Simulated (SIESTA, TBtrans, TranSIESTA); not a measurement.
## two Rh(100) faces with their outer planes 3.2 Å apart: electron transport

Aim: the current through two Rh(100) faces with their outer planes 3.2 Å apart as the bias grows, with the potential solved under bias. The current runs along the third cell vector; the first and last atoms are layers of the leads.

Program: SIESTA 5.4.2, TranSIESTA 5.4.2 and TBtrans 5.4.2. Level of theory: PBEsol, numerical atomic orbitals (DZP), PseudoDojo norm-conserving files converted to PSML; Green functions with half-infinite leads, in the first sound run; inputs show where later runs differ. Results are calculated unless marked as measured.

Report form: the programs' logs are mostly left out.

## 1. Starting point

The cell holds 12 atoms: 12 Rh. Cell: a = 2.708 Å, b = 2.708 Å, c = 24.265 Å, α = 90.0°, β = 90.0°, γ = 90.0°. Regions: left electrode layer, 4 atoms (4 Rh); scattering region, 4 atoms (4 Rh); right electrode layer, 4 atoms (4 Rh). The structure's axis is c.

As a file:

```xyz
12
Lattice="2.7082 0.0000 0.0000 0.0000 2.7082 0.0000 0.0000 0.0000 24.2650" Properties=species:S:1:pos:R:3 pbc="T T T"
Rh    0.0000    0.0000    0.9575
Rh    1.3541    1.3541    2.8725
Rh    0.0000    0.0000    4.7875
Rh    1.3541    1.3541    6.7025
Rh    0.0000    0.0000    8.6175
Rh    1.3541    1.3541   10.5325
Rh    0.0000    0.0000   13.7325
Rh    1.3541    1.3541   15.6475
Rh    0.0000    0.0000   17.5625
Rh    1.3541    1.3541   19.4775
Rh    0.0000    0.0000   21.3925
Rh    1.3541    1.3541   23.3075
```

## 2. The electrode

First the electrode alone: a periodic run of one principal layer, saved for the self-energies. Its Fermi level is the reference for all that follows.

ELEC.fdf reads:

```
SystemLabel ELEC
NumberOfAtoms 4
NumberOfSpecies 1
%block ChemicalSpeciesLabel
  1 45 Rh
%endblock ChemicalSpeciesLabel
LatticeConstant 1.0 Ang
%block LatticeVectors
  2.708219 0.000000 0.000000
  0.000000 2.708219 0.000000
  0.000000 0.000000 7.660000
%endblock LatticeVectors
AtomicCoordinatesFormat Ang
%block AtomicCoordinatesAndAtomicSpecies
  0.000000 0.000000 0.957500 1
  1.354109 1.354109 2.872500 1
  0.000000 0.000000 4.787500 1
  1.354109 1.354109 6.702500 1
%endblock AtomicCoordinatesAndAtomicSpecies
XC.Functional GGA
XC.Authors PBEsol
PAO.BasisSize DZP
PAO.EnergyShift 0.01 Ry
PAO.SplitNorm 0.15
Mesh.Cutoff 300 Ry
ElectronicTemperature 300 K
Spin non-polarized
MaxSCFIterations 200
SCF.MustConverge true
SCF.DM.Tolerance 0.0001
SCF.H.Tolerance 0.001 eV
SCF.Mixer.Method Pulay
SCF.Mixer.Weight 0.05
SCF.Mixer.History 10
WriteMullikenPop 1
%block kgrid.MonkhorstPack
  10 0 0 0.0
  0 10 0 0.0
  0 0 12 0.0
%endblock kgrid.MonkhorstPack
Diag.ParallelOverK true
TS.HS.Save true
TS.DE.Save true
```

Launch:

```sh
$ OMP_NUM_THREADS=1 mpirun -n 4 siesta ELEC.fdf > main.lead.out
```

The job ended after 18 s (4 MPI ranks of Arm Neoverse V1, shared host; peak memory 0.68 GiB).

This step gave:

```yaml
free_energy: -12754.5910 eV
fermi_energy: -3.325 eV
orbitals: 76
largest_coupling_past_the_next_principal_layer: 0 eV
```

SIESTA lists orbital radii in bohr. The longest on the lead's atoms, 7.24 bohr, is 3.83 Å, so two such orbitals overlap up to 7.66 Å; the nearest atoms of layers two apart are 9.76 Å apart. The projectors of the pseudopotentials let the Hamiltonian reach a little farther than the overlap.

A principal layer may touch only the next one. The stored Hamiltonian has no element past the next layer.

## 3. The junction at zero bias

This step: PBEsol, numerical atomic orbitals (DZP), PseudoDojo norm-conserving files converted to PSML; open system by non-equilibrium Green functions (TranSIESTA 5.4.2).

The scattering region is made self-consistent with the leads attached; the density comes from a contour in the complex plane, and the charge is free to flow in or out.

DEV.fdf reads:

```
SystemLabel DEV
NumberOfAtoms 12
NumberOfSpecies 1
%block ChemicalSpeciesLabel
  1 45 Rh
%endblock ChemicalSpeciesLabel
LatticeConstant 1.0 Ang
%block LatticeVectors
  2.708219 0.000000 0.000000
  0.000000 2.708219 0.000000
  0.000000 0.000000 24.265000
%endblock LatticeVectors
AtomicCoordinatesFormat Ang
%block AtomicCoordinatesAndAtomicSpecies
  0.000000 0.000000 0.957500 1
  1.354109 1.354109 2.872500 1
  0.000000 0.000000 4.787500 1
  1.354109 1.354109 6.702500 1
  0.000000 0.000000 8.617500 1
  1.354109 1.354109 10.532500 1
  0.000000 0.000000 13.732500 1
  1.354109 1.354109 15.647500 1
  0.000000 0.000000 17.562500 1
  1.354109 1.354109 19.477500 1
  0.000000 0.000000 21.392500 1
  1.354109 1.354109 23.307500 1
%endblock AtomicCoordinatesAndAtomicSpecies
XC.Functional GGA
XC.Authors PBEsol
PAO.BasisSize DZP
PAO.EnergyShift 0.01 Ry
PAO.SplitNorm 0.15
Mesh.Cutoff 300 Ry
ElectronicTemperature 300 K
Spin non-polarized
MaxSCFIterations 200
SCF.MustConverge true
SCF.DM.Tolerance 0.002
SCF.H.Tolerance 0.03 eV
TS.SCF.DM.Tolerance 0.0001
TS.SCF.H.Tolerance 2.205e-04 Ry
SCF.Mixer.Method Pulay
SCF.Mixer.Weight 0.05
SCF.Mixer.History 10
WriteMullikenPop 1
%block kgrid.MonkhorstPack
  10 0 0 0.0
  0 10 0 0.0
  0 0 2 0.0
%endblock kgrid.MonkhorstPack
%block TS.Elecs
  Left
  Right
%endblock TS.Elecs
%block TS.Elec.Left
  HS ELEC.TSHS
  DM-init bulk
  chemical-potential Left
  semi-inf-direction -A3
  electrode-position 1
  bulk true
  Eta 0.0001 eV
  Out-of-core true
  tbt.Out-of-core false
%endblock TS.Elec.Left
%block TS.Elec.Right
  HS ELEC.TSHS
  DM-init bulk
  chemical-potential Right
  semi-inf-direction +A3
  electrode-position end -1
  bulk true
  Eta 0.0001 eV
  Out-of-core true
  tbt.Out-of-core false
%endblock TS.Elec.Right
%block TS.ChemPots
  Left
  Right
%endblock TS.ChemPots
%block TS.ChemPot.Left
  mu V/2
  contour.eq
    begin
      C-Left
      T-Left
    end
%endblock TS.ChemPot.Left
%block TS.Contour.C-Left
  part circle
  from -100.0 eV + V/2 to -10 kT + V/2
  points 40
  method g-legendre
%endblock TS.Contour.C-Left
%block TS.Contour.T-Left
  part tail
  from prev to inf
  points 10
  method g-fermi
%endblock TS.Contour.T-Left
%block TS.ChemPot.Right
  mu -V/2
  contour.eq
    begin
      C-Right
      T-Right
    end
%endblock TS.ChemPot.Right
%block TS.Contour.C-Right
  part circle
  from -100.0 eV - V/2 to -10 kT - V/2
  points 40
  method g-legendre
%endblock TS.Contour.C-Right
%block TS.Contour.T-Right
  part tail
  from prev to inf
  points 10
  method g-fermi
%endblock TS.Contour.T-Right
TS.Elecs.Neglect.Principal true
TS.Contours.Eq.Pole 2.5 eV
%block TS.Contours.nEq
  neq
%endblock TS.Contours.nEq
%block TS.Contour.nEq.neq
  part line
  from -|V|/2 - 5 kT to |V|/2 + 5 kT
  delta 0.02 eV
  method mid-rule
%endblock TS.Contour.nEq.neq
Diag.ParallelOverK true
SaveElectrostaticPotential true
DM.UseSaveDM true
SolutionMethod transiesta
TS.Voltage 0 eV
TS.SCF.dQ.Converge false
TS.Contours.nEq.Eta 0.005 eV
```

Launch:

```sh
$ OMP_NUM_THREADS=1 mpirun -n 4 siesta DEV.fdf > main.scf0.out
```

Wall time 2.2 min (4 MPI ranks); peak memory 0.85 GiB.

Numbers from this step:

- orbitals: 228
- excess charge of the open region: -2.14e-4 e

The open region is not held to a fixed charge; it ends 2.1e-4 electron under neutrality, which is small.

## 4. T(E) at 0 V

This step: PBEsol, numerical atomic orbitals (DZP), PseudoDojo norm-conserving files converted to PSML; open system by non-equilibrium Green functions (TBtrans 5.4.2).

With the Hamiltonian fixed, the transmission follows on an energy grid along the real axis; no further self-consistency is needed.

TBT.fdf reads:

```
TS.Voltage 0 eV
%block TBT.k
  18 0 0 0.0
  0 18 0 0.0
  0 0 1 0.0
%endblock TBT.k
%block TBT.Contour.line
  from -1.02 eV to 1.02 eV
  delta 0.04 eV
  method mid-rule
%endblock TBT.Contour.line
TBT.T.Bulk true
TBT.DOS.Gf true
TBT.T.Eig 0
TBT.Elecs.Eta 0.0001 eV
%include DEV.fdf
```

Launch:

```sh
$ OMP_NUM_THREADS=1 mpirun -n 4 tbtrans TBT.fdf > main.tbt0.out
```

The job ended after 2 min (4 MPI ranks; peak memory 0.18 GiB).

Numbers from this step:

| Quantity | Value |
| --- | --- |
| transmission at the Fermi level | 0.8074 |
| open channels of the lead | 2.220 |
| conductance | 0.8230 G₀ |
| conductance per area | 8.69e14 S/m² |

One spin. Table of transmission by energy, zero at the Fermi level:

```csv
energy (eV),transmission
-1.000,0.598
-0.960,0.589
-0.880,0.617
-0.840,0.557
-0.800,0.562
-0.720,0.541
-0.680,0.560
-0.640,0.576
-0.560,0.592
-0.520,0.566
-0.440,0.669
-0.400,0.652
-0.360,0.687
-0.280,0.722
-0.240,0.741
-0.200,0.754
-0.120,0.796
-0.080,0.801
-0.040,0.817
0.000,0.807
0.040,0.837
0.080,0.885
0.120,0.885
0.160,0.893
0.200,0.841
0.240,0.821
0.280,0.843
0.360,0.792
0.400,0.667
0.440,0.674
0.520,0.564
0.560,0.562
0.640,0.537
0.680,0.531
0.720,0.533
0.800,0.536
0.840,0.531
0.880,0.529
0.960,0.538
1.000,0.531
```

At the mean Fermi level; k in fractions of b1, b2. Transmission by k, the first 40 of 164 rows:

```csv
k1,k2,weight,t
-0.4444,0,0.006173,0.7797
-0.3889,0,0.006173,0.03988
-0.3333,0,0.006173,1.109
-0.2778,0,0.006173,1.084
-0.2222,0,0.006173,1.146
-0.1667,0,0.006173,0.9194
-0.1111,0,0.006173,0.742
-0.05556,0,0.006173,1.104
0,0,0.003086,1.11
0.5,0,0.003086,0.8497
-0.4444,0.05556,0.006173,0.4052
-0.3889,0.05556,0.006173,0.892
-0.3333,0.05556,0.006173,1.118
-0.2778,0.05556,0.006173,1.086
-0.2222,0.05556,0.006173,1.136
-0.1667,0.05556,0.006173,0.9571
-0.1111,0.05556,0.006173,0.8657
-0.05556,0.05556,0.006173,1.054
0,0.05556,0.006173,1.104
0.05556,0.05556,0.006173,1.054
0.1111,0.05556,0.006173,0.8657
0.1667,0.05556,0.006173,0.9571
0.2222,0.05556,0.006173,1.136
0.2778,0.05556,0.006173,1.086
0.3333,0.05556,0.006173,1.118
0.3889,0.05556,0.006173,0.892
0.4444,0.05556,0.006173,0.4052
0.5,0.05556,0.006173,0.3405
-0.4444,0.1111,0.006173,1.239
-0.3889,0.1111,0.006173,0.9964
-0.3333,0.1111,0.006173,1.09
-0.2778,0.1111,0.006173,1.079
-0.2222,0.1111,0.006173,1.092
-0.1667,0.1111,0.006173,1.113
-0.1111,0.1111,0.006173,0.1462
-0.05556,0.1111,0.006173,0.8657
0,0.1111,0.006173,0.742
0.05556,0.1111,0.006173,0.8657
0.1111,0.1111,0.006173,0.1462
0.1667,0.1111,0.006173,1.113
```

Mulliken DOS an atom, one spin over height of the atomic layer and energy from the Fermi level.

Values in states/eV, 22 rows by 4 columns, each cell a mean:
```
0.23 0.19 0.19 0.23
0.23 0.19 0.19 0.23
0.36 0.29 0.29 0.36
0.62 0.43 0.43 0.62
0.77 0.59 0.59 0.77
1.15 0.96 0.96 1.15
1.18 1.05 1.05 1.18
1.14 0.98 0.98 1.14
1.07 1.02 1.02 1.07
0.88 0.94 0.94 0.88
0.82 1.00 1.00 0.82
0.67 0.92 0.92 0.67
0.65 1.00 1.00 0.65
0.55 0.89 0.89 0.55
0.61 0.98 0.98 0.61
0.63 1.07 1.07 0.63
0.66 1.46 1.46 0.66
0.53 0.91 0.91 0.53
0.59 0.89 0.89 0.59
0.63 0.89 0.89 0.63
0.69 0.92 0.92 0.69
0.66 0.77 0.77 0.66
```
Columns: height of the atomic layer (Å) from 8.62 to 15.6 (not evenly spaced); rows upwards: energy from the Fermi level (eV) from -1 to 1.

One spin. Table of open channels of the lead by energy, zero at the Fermi level:

energy (eV), open channels of the lead and a bar from the least value:
```
   -1.000       2.27 ###########################
   -0.920       2.29 ###########################
   -0.800       2.00 ######################
   -0.720       2.06 #######################
   -0.600       2.11 ########################
   -0.520       2.09 ########################
   -0.440       2.15 #########################
   -0.320       2.11 ########################
   -0.240       2.12 ########################
   -0.160       2.06 #######################
   -0.040       2.17 #########################
    0.000       2.22 ##########################
    0.040       2.29 ###########################
    0.160       2.41 #############################
    0.240       2.42 ##############################
    0.320       2.44 ##############################
    0.440       2.29 ###########################
    0.520       1.90 ####################
    0.600       1.53 ##############
    0.720       1.17 #######
    0.800       0.99 ####
    0.920       0.89 ##
    1.000       0.78
```

One spin; device region. Density of states, device against energy, zero at the Fermi level; read off at these points:

energy (eV), density of states, device (states/eV) and a bar from the least value:
```
   -1.000       2.80 ##############
   -0.920       3.10 ################
   -0.800       3.18 ################
   -0.720       3.12 ################
   -0.600       2.79 ##############
   -0.520       5.29 ##############################
   -0.440       3.59 ###################
   -0.360       3.75 ####################
   -0.320       2.76 #############
   -0.240       2.76 #############
   -0.160       3.65 ###################
   -0.040       3.22 ################
    0.000       3.18 ################
    0.040       3.42 ##################
    0.080       4.17 #######################
    0.160       3.61 ###################
    0.240       4.74 ##########################
    0.320       4.12 ######################
    0.440       4.73 ##########################
    0.480       4.91 ###########################
    0.520       4.05 ######################
    0.600       2.92 ##############
    0.720       2.32 ##########
    0.800       1.37 ####
    0.920       0.74 
    1.000       0.89 #
```

The conductance is 0.823 G0. By hand: With G0 = 2e²/h = 77.48 µS, G = 0.823 × 77.48 µS = 63.8 µS, a resistance of 15.7 kΩ a cell. Per area that is a resistance of 0.00115 Ω µm², or 0.728 fΩ m² once the contact resistance of the lead's 2.241 channels (thermal mean) is taken off.

## 5. Self-consistent junction under bias

This step: PBEsol, numerical atomic orbitals (DZP), PseudoDojo norm-conserving files converted to PSML; open system by non-equilibrium Green functions (TranSIESTA 5.4.2).

The lower lead's level is set to +0.125 eV and the upper one's to -0.125 eV. The run starts from the density of the voltage before, since a large jump in bias often fails to converge.

DEV.fdf: that of step 3 with these lines changed.

```diff
@@ -35,3 +35,3 @@
 Spin non-polarized
-MaxSCFIterations 200
+MaxSCFIterations 120
 SCF.MustConverge true
@@ -40,6 +40,6 @@
 TS.SCF.DM.Tolerance 0.0001
-TS.SCF.H.Tolerance 2.205e-04 Ry
+TS.SCF.H.Tolerance 3.675e-04 Ry
 SCF.Mixer.Method Pulay
 SCF.Mixer.Weight 0.05
-SCF.Mixer.History 10
+SCF.Mixer.History 4
 WriteMullikenPop 1
@@ -135,3 +135,3 @@
 SolutionMethod transiesta
-TS.Voltage 0 eV
+TS.Voltage 0.25 eV
 TS.SCF.dQ.Converge false
```

Launch:

```sh
$ OMP_NUM_THREADS=1 mpirun -n 4 siesta DEV.fdf > main.scf0.25.out
```

Wall time 22 min (4 MPI ranks); peak memory 0.79 GiB.

Under bias the cycle did not settle; smaller steps in voltage or gentler mixing are the usual cure. The sweep ends here.

## 6. What came out

```yaml
conductance_first_run: 0.823 G₀
```

The zero-bias conductance is 0.823 G0; for this first case no current-voltage curve was obtained, because fewer than two biased runs ended. The junction passes 37 % of what the lead's channels allow. The geometry stands as built, unrelaxed. The transverse mesh and the energy step were not refined, so the conductance is not shown to be converged. TranSIESTA warns that the electrodes have fewer than the 20 k-points along the current that it recommends. Of the session's 12 records, 8 are not shown: repeated electrode runs and relaxations, cycles of the same form as earlier ones, some side tests of settings, or summaries that rest on unsound runs.

[Logs are printed without paths, hosts, clocks, repeated set-up lines and the standing remarks that a program may print on its own settings, such as how far it seeks lower states.]

[Hosts, paths, dates, database ids (printed as entryN), source tags and the programs' standing remarks are cut or masked in the printed files.]
